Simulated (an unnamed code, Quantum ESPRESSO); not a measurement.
# Gate doping of honeycomb GaN, 2 layers, AB stacking, part 2 of 8

Aim: where the induced charge goes and how the bands change when honeycomb GaN, 2 layers, AB stacking is doped by a gate.

Quantum ESPRESSO 7.5; plane-wave DFT, PBE, GBRV ultrasoft pseudopotentials; geometry by the unnamed code with PAW datasets.

So far: Starting point; Geometry from the unnamed code.

## Step 3: Self-consistent run: neutral sheet, no gate

The neutral sheet is the reference for densities and bands.

Level of this step: plane-wave DFT, PBE, GBRV ultrasoft pseudopotentials (Quantum ESPRESSO 7.5).

Contents of g0.in:

```
&control
  prefix = 'g0'
  outdir = './out'
  pseudo_dir = './pseudo'
  calculation = 'scf'
  tprnfor = .true.
  tefield = .true.
  dipfield = .true.
/
&system
  ibrav = 0
  nat = 4
  ntyp = 2
  ecutwfc = 40
  ecutrho = 200
  occupations = 'smearing'
  smearing = 'fd'
  degauss = 0.004
  edir = 3
  emaxpos = 0.217249
  eopreg = 0.01
  eamp = 0.0
  nbnd = 30
/
&electrons
  conv_thr = 1e-07
  mixing_beta = 0.4
  electron_maxstep = 120
  mixing_mode = 'local-TF'
/
ATOMIC_SPECIES
  N   14.0070  n_pbe_v1.2.uspp.F.UPF
  Ga  69.7230  ga_pbe_v1.4.uspp.F.UPF
CELL_PARAMETERS angstrom
  3.21155190208782 0.00000000000000 0.00000000000000
  -1.60577595104391 2.78128553278028 -0.00000000000000
  0.00000000000000 -0.00000000000000 25.30000000000000
ATOMIC_POSITIONS crystal
  N   0.666666666667 0.333333333333 0.439235650233
  Ga  0.333333333333 0.666666666667 0.439753423041
  N   -0.000000000000 -0.000000000000 0.561232434302
  Ga  0.666666666667 0.333333333333 0.559778492424
K_POINTS automatic
  12 12 1 0 0 0
```

Run with:

```sh
> OMP_NUM_THREADS=1 mpirun -n 4 pw.x -nk 4 -in g0.in > g0.out
```

The program printed:

```text
Program PWSCF v.7.5 starts
[citation notice left out]

     Parallel version (MPI & OpenMP), running on       4 processor cores
     Number of MPI processes:                 4
     Threads/MPI process:                     1

     MPI processes distributed on     1 nodes
[...]
Current dimensions of program PWSCF are:
     Max number of different atomic species (ntypx) = 10
     Max number of k-points (npk) =  40000
     Max angular momentum in pseudopotentials (lmaxx) =  4
     Presently no symmetry can be used with electric field

     K-points division:     npool     =       4
     Subspace diagonalization in iterative solution of the eigenvalue problem:
     a serial algorithm will be used

     G-vector sticks info
     --------------------
     sticks:   dense  smooth     PW     G-vecs:    dense   smooth      PW
     Sum         511     409    139                72965    52009   10211

     Using Slab Decomposition

     bravais-lattice index     =            0
     lattice parameter (alat)  =       6.0690  a.u.
     unit-cell volume          =    1525.0274 (a.u.)^3
     number of atoms/cell      =            4
     number of atomic types    =            2
     number of electrons       =        48.00
     number of Kohn-Sham states=           30
     kinetic-energy cutoff     =      40.0000  Ry
     charge density cutoff     =     200.0000  Ry
     scf convergence threshold =      1.0E-07
     mixing beta               =       0.4000
     number of iterations used =            8  local-TF  mixing
     Exchange-correlation=  SLA  PW   PBX  PBC
                           (   1   4   3   4   0   0   0)

     celldm(1)=   6.068954  celldm(2)=   0.000000  celldm(3)=   0.000000
     celldm(4)=   0.000000  celldm(5)=   0.000000  celldm(6)=   0.000000

     crystal axes: (cart. coord. in units of alat)
               a(1) = (   1.000000   0.000000   0.000000 )
               a(2) = (  -0.500000   0.866025  -0.000000 )
               a(3) = (   0.000000  -0.000000   7.877811 )

     reciprocal axes: (cart. coord. in units 2 pi/alat)
               b(1) = (  1.000000  0.577350  0.000000 )
               b(2) = ( -0.000000  1.154701  0.000000 )
               b(3) = ( -0.000000  0.000000  0.126939 )

     PseudoPot. # 1 for N  read from file:
     ./pseudo/n_pbe_v1.2.uspp.F.UPF
     Pseudo is Ultrasoft + core correction, Zval =  5.0
     Generated by new atomic code, or converted to UPF format
     Using radial grid of  729 points,  4 beta functions with:
                l(1) =   0
                l(2) =   0
                l(3) =   1
                l(4) =   1
     Q(r) pseudized with  8 coefficients,  rinner =    0.900   0.900   0.900

     PseudoPot. # 2 for Ga read from file:
     ./pseudo/ga_pbe_v1.4.uspp.F.UPF
     Pseudo is Ultrasoft + core correction, Zval = 19.0
     Generated by new atomic code, or converted to UPF format
     Using radial grid of  871 points,  6 beta functions with:
                l(1) =   0
                l(2) =   0
                l(3) =   1
                l(4) =   1
                l(5) =   2
                l(6) =   2
     Q(r) pseudized with  8 coefficients,  rinner =    1.250   1.250   1.250
                                                       1.250   1.250

     atomic species   valence    mass     pseudopotential
     N                 5.00    14.00700     N ( 1.00)
     Ga               19.00    69.72300     Ga( 1.00)

     No symmetry found

   Cartesian axes

     site n.     atom                  positions (alat units)
         1        N      tau(   1) = (   0.5000000   0.2886751   3.4602156  )
         2        Ga     tau(   2) = (  -0.0000000   0.5773503   3.4642945  )
         3        N      tau(   3) = (   0.0000000  -0.0000000   4.4212832  )
         4        Ga     tau(   4) = (   0.5000000   0.2886751   4.4098294  )

     number of k points=    74  Fermi-Dirac smearing, width (Ry)=  0.0040
                       cart. coord. in units 2pi/alat
        k(    1) = (   0.0000000   0.0000000   0.0000000), wk =   0.0138889
        k(    2) = (   0.0000000   0.0962250   0.0000000), wk =   0.0277778
        k(    3) = (   0.0000000   0.1924501   0.0000000), wk =   0.0277778
        k(    4) = (   0.0000000   0.2886751   0.0000000), wk =   0.0277778
        k(    5) = (   0.0000000   0.3849002   0.0000000), wk =   0.0277778
        k(    6) = (   0.0000000   0.4811252   0.0000000), wk =   0.0277778
        k(    7) = (   0.0000000  -0.5773503   0.0000000), wk =   0.0138889
        k(    8) = (   0.0833333   0.0481125   0.0000000), wk =   0.0277778
        k(    9) = (   0.0833333   0.1443376   0.0000000), wk =   0.0277778
        k(   10) = (   0.0833333   0.2405626   0.0000000), wk =   0.0277778
[...]
k(   74) = (  -0.5000000  -0.8660254   0.0000000), wk =   0.0138889

     Dense  grid:    72965 G-vectors     FFT dimensions: (  27,  27, 216)

     Smooth grid:    52009 G-vectors     FFT dimensions: (  25,  25, 200)

     Initial potential from superposition of free atoms

     starting charge      46.0000, renormalised to      48.0000

     negative rho (up, down):  3.638E-03 0.000E+00

     Adding external electric field

     Computed dipole along edir(3) :
        Dipole               -0.0097 Ry au,         -0.0247 Debye
        Dipole field         -0.0001 Ry au,

        Potential amp.        0.0076 Ry
        Total length         47.3320 bohr

     Starting wfcs are   32 randomized atomic wfcs

     Self-consistent Calculation

     iteration #  1     ecut=    40.00 Ry     beta= 0.40
     Davidson diagonalization with overlap
     ethr =  1.00E-02,  avg # of iterations =  9.1

     negative rho (up, down):  1.109E-02 0.000E+00

     Adding external electric field

     Computed dipole along edir(3) :
        Dipole                0.2274 Ry au,          0.5780 Debye
        Dipole field          0.0019 Ry au,

        Potential amp.       -0.1774 Ry
        Total length         47.3320 bohr

     total energy              =    -870.34006781 Ry
     estimated scf accuracy    <      12.93153137 Ry

     iteration #  2     ecut=    40.00 Ry     beta= 0.40
[...]
negative rho (up, down):  1.626E-02 0.000E+00

[...]
negative rho (up, down):  1.238E-02 0.000E+00

[...]
Dipole                0.1705 Ry au,          0.4335 Debye
[...]
total energy              =    -870.99587709 Ry
     estimated scf accuracy    <       0.00132401 Ry

     iteration # 14     ecut=    40.00 Ry     beta= 0.40
[...]
negative rho (up, down):  1.218E-02 0.000E+00

[...]
Dipole                0.1693 Ry au,          0.4302 Debye
[...]
total energy              =    -870.99588211 Ry
     estimated scf accuracy    <       0.00108642 Ry

[...]
iteration # 18     ecut=    40.00 Ry     beta= 0.40
[...]
negative rho (up, down):  3.755E-03 0.000E+00

[...]
Dipole               -0.0309 Ry au,         -0.0786 Debye
[...]
total energy              =    -870.99485093 Ry
     estimated scf accuracy    <       0.00010356 Ry

     iteration # 19     ecut=    40.00 Ry     beta= 0.40
[...]
negative rho (up, down):  2.057E-03 0.000E+00

[...]
Dipole               -0.0510 Ry au,         -0.1297 Debye
[...]
total energy              =    -870.99480695 Ry
     estimated scf accuracy    <       0.00006169 Ry

     iteration # 20     ecut=    40.00 Ry     beta= 0.40
[...]
negative rho (up, down):  1.250E-03 0.000E+00

[...]
Dipole               -0.0575 Ry au,         -0.1461 Debye
[...]
total energy              =    -870.99478997 Ry
     estimated scf accuracy    <       0.00002358 Ry

     iteration # 21     ecut=    40.00 Ry     beta= 0.40
[...]
negative rho (up, down):  1.109E-03 0.000E+00

[...]
Dipole               -0.0575 Ry au,         -0.1461 Debye
[...]
total energy              =    -870.99478609 Ry
     estimated scf accuracy    <       0.00000656 Ry

     iteration # 22     ecut=    40.00 Ry     beta= 0.40
[...]
negative rho (up, down):  6.447E-04 0.000E+00

[...]
Dipole               -0.0584 Ry au,         -0.1484 Debye
[...]
total energy              =    -870.99478198 Ry
     estimated scf accuracy    <       0.00000247 Ry

     iteration # 23     ecut=    40.00 Ry     beta= 0.40
[...]
negative rho (up, down):  6.067E-04 0.000E+00

[...]
Dipole               -0.0584 Ry au,         -0.1485 Debye
[...]
total energy              =    -870.99478212 Ry
     estimated scf accuracy    <       0.00000055 Ry

     iteration # 24     ecut=    40.00 Ry     beta= 0.40
[...]
negative rho (up, down):  5.943E-04 0.000E+00

[...]
Dipole               -0.0584 Ry au,         -0.1484 Debye
[...]
total energy              =    -870.99478219 Ry
     estimated scf accuracy    <       0.00000023 Ry

     iteration # 25     ecut=    40.00 Ry     beta= 0.40
[...]
negative rho (up, down):  5.960E-04 0.000E+00

[...]
Dipole               -0.0591 Ry au,         -0.1501 Debye
[...]
End of self-consistent calculation

          k = 0.0000 0.0000 0.0000 (  6433 PWs)   bands (ev):

   -95.3792 -95.1781 -95.1781 -94.8302 -94.6405 -94.6405 -17.8407 -17.2909
   -15.9481 -15.9481 -15.6386 -15.6386 -15.4155 -15.4155 -15.0969 -15.0969
   -15.0110 -14.3895  -5.9004  -3.9048  -2.8933  -2.8933  -2.3548  -2.3548
    -0.3986   0.9839   2.4796   2.9577   3.2700   3.7736

          k = 0.0000 0.0962 0.0000 (  6481 PWs)   bands (ev):

   -95.3792 -95.1783 -95.1782 -94.8302 -94.6408 -94.6407 -17.7873 -17.2386
   -15.9467 -15.9286 -15.6474 -15.6398 -15.4136 -15.3961 -15.1069 -15.0981
   -14.9767 -14.3572  -5.7903  -3.8887  -3.4277  -3.0369  -2.9403  -2.4957
     0.1001   1.3665   2.6370   3.1088   3.3947   3.9087

          k = 0.0000 0.1925 0.0000 (  6485 PWs)   bands (ev):

   -95.3792 -95.1786 -95.1783 -94.8302 -94.6410 -94.6408 -17.6464 -17.1001
   -15.9356 -15.8746 -15.6711 -15.6432 -15.4007 -15.3420 -15.1314 -15.1015
   -14.8700 -14.2540  -5.5044  -4.7646  -4.1867  -3.4274  -3.4065  -2.8590
     0.9296   2.0141   3.0377   3.5426   3.7367   4.2860

          k = 0.0000 0.2887 0.0000 (  6489 PWs)   bands (ev):

   -95.3791 -95.1789 -95.1784 -94.8301 -94.6413 -94.6409 -17.4716 -16.9280
   -15.9024 -15.7989 -15.7026 -15.6479 -15.3642 -15.2663 -15.1625 -15.1060
   -14.6712 -14.0629  -6.1521  -5.6901  -4.7342  -3.8689  -3.3148  -3.0870
     1.6786   2.4697   3.3135   4.0555   4.2743   4.6786

          k = 0.0000 0.3849 0.0000 (  6522 PWs)   bands (ev):

   -95.3791 -95.1793 -95.1786 -94.8301 -94.6418 -94.6410 -17.3262 -16.7844
   -15.8499 -15.7331 -15.7208 -15.6526 -15.3077 -15.1922 -15.1885 -15.1101
   -14.3668 -13.7772  -7.4007  -6.8626  -4.2942  -4.1475  -3.7349  -2.6902
     2.1828   2.4486   3.3387   4.1183   4.9034   5.3065

          k = 0.0000 0.4811 0.0000 (  6532 PWs)   bands (ev):

   -95.3791 -95.1796 -95.1786 -94.8301 -94.6421 -94.6411 -17.2422 -16.7014
   -15.8028 -15.7549 -15.6626 -15.6553 -15.2577 -15.2128 -15.1328 -15.1101
   -14.0265 -13.4671  -8.3500  -7.7894  -4.5872  -4.0248  -3.5003  -2.4206
     1.9141   2.5012   3.3809   3.8654   5.5813   6.2720

[...]
the Fermi energy is    -1.1944 ev

!    total energy              =    -870.99478215 Ry
     estimated scf accuracy    <       0.00000010 Ry
     smearing contrib. (-TS)   =      -0.00000000 Ry
     internal energy E=F+TS    =    -870.99478215 Ry

     The total energy is F=E-TS. E is the sum of the following terms:
     one-electron contribution =   -5200.41449181 Ry
     hartree contribution      =    2603.13184521 Ry
     xc contribution           =    -107.95150101 Ry
     ewald contribution        =    1834.23933672 Ry
     electric field correction =       0.00002875 Ry

     convergence has been achieved in  25 iterations

     negative rho (up, down):  5.960E-04 0.000E+00

     Forces acting on atoms (cartesian axes, Ry/au):

     atom    1 type  1   force =    -0.00000016    0.00000057   -0.00083658
     atom    2 type  2   force =    -0.00000083   -0.00000077   -0.00320950
     atom    3 type  1   force =    -0.00000013    0.00000058    0.00207291
     atom    4 type  2   force =     0.00000112   -0.00000037    0.00197316

     Total force =     0.004381     Total SCF correction =     0.003284
     SCF correction compared to forces is large: reduce conv_thr to get better values

[...]
=------------------------------------------------------------------------------=
   JOB DONE.
=------------------------------------------------------------------------------=
[key lines of the parts left out:]
Dipole field         -0.0005 Ry au,
```

Hardware: 4 MPI ranks of Arm Neoverse V2, shared host.

Read from the output:

```
free energy                          : -11850.4877 eV
Fermi energy                         : -1.194 eV
dipole along the normal              : -0.03125 e·Å
valence top, on the run's zero       : -2.107 eV
conduction bottom, on the run's zero : -0.3986 eV
gap by band count                    : 1.708 eV
```

The run needed 25 iterations to bring the estimated error under 1e-07 Ry.

## Step 4: Density by pp.x

The density shows how far the electrons spill into the vacuum.

Contents of g0.rho.in:

```
&inputpp
  prefix = 'g0'
  outdir = './out'
  filplot = 'g0.rho.dat'
  plot_num = 0
/
```

Run with:

```sh
> OMP_NUM_THREADS=1 mpirun -n 4 pp.x -in g0.rho.in > g0.rho.out
```

The program printed:

```text
[banner, memory and clock lines left out]
Program POST-PROC v.7.5 starts

          URL

     ./out/g0.save/

     IMPORTANT: XC functional enforced from input :
     Exchange-correlation= PBE
                           (   1   4   3   4   0   0   0)
     Any further DFT definition will be discarded
     Please, verify this is what you really want

     negative rho (up, down):  5.960E-04 0.000E+00

     Adding external electric field

     Computed dipole along edir(3) :
        Dipole               -0.0591 Ry au,         -0.1501 Debye
        Dipole field         -0.0005 Ry au,

        Potential amp.        0.0461 Ry
        Total length         47.3320 bohr

     Calling punch_plot, plot_num =   0
     Writing data to file  g0.rho.dat
     Message from routine chdens:
     namelist plot not found or invalid, exiting
```

Read from the output:

```
electrons by integration : 48.00 e
```

Mean over planes. Valence density, planar mean against z:

z (Å), valence density, planar mean (e/Å³) and a bar:
```
      8.0       0.00 
      8.5       0.00 
      9.0       0.01 
      9.5       0.02 
     10.0       0.09 #
     10.5       0.46 ####
     11.0       3.26 ##############################
     11.5       1.31 ############
     12.0       0.20 ##
     12.5       0.06 #
     13.0       0.09 #
     13.5       0.38 ####
     14.0       2.94 ###########################
     14.5       1.59 ###############
     15.0       0.23 ##
     15.5       0.05 
     16.0       0.01 
     16.5       0.00 
     17.0       0.00 
     17.5       0.00
```

Valence density in the ca plane at fractional y = 0.333, with atoms of N and Ga within 0.2 Å of it. It is the smooth field of the valence electrons, not physical close to the nuclei.

Values in e/Å³, 5 rows by 16 columns, each cell a mean:
```
 0  0  0  0  0  0  0  1  1  0  1  3  0  0  0  0
 0  0  0  0  0  0  0  1  3  0  4 33  0  0  0  0
 0  0  0  0  0  0  0  1  1  0  1  3  0  0  0  0
 0  0  0  0  0  0  0  0  0  0  0  0  0  0  0  0
 0  0  0  0  0  0  0  0  0  0  0  0  0  0  0  0
```
Columns run along c (16.0 Å, from fractional 0.12 to 0.76 of the cell), rows up along a (3.2 Å). Atoms in or near the plane, at fractional coordinates: N at (0.44, 0.67), Ga at (0.56, 0.67).

## Step 5: Potential by pp.x

The neutral sheet's potential is written as the reference.

Contents of g0.pot.in:

```
&inputpp
  prefix = 'g0'
  outdir = './out'
  filplot = 'g0.pot.dat'
  plot_num = 11
/
```

Run with:

```sh
> OMP_NUM_THREADS=1 mpirun -n 4 pp.x -in g0.pot.in > g0.pot.out
```

Hardware: 4 MPI ranks.

(Continued in part 3 of 8.)

[Logs are printed without paths, hosts, clocks, repeated set-up lines and the standing remarks that a program may print on its own settings, such as how far it seeks lower states.]

[Hosts, paths, dates, database ids (printed as entryN), source tags and the programs' standing remarks are cut or masked in the printed files.]

[Maps of the electrostatic potential energy from the unnamed code leave out the sawtooth potential of an applied field or a dipole correction, so their vacuum need not be flat; planar profiles and work functions include it.]
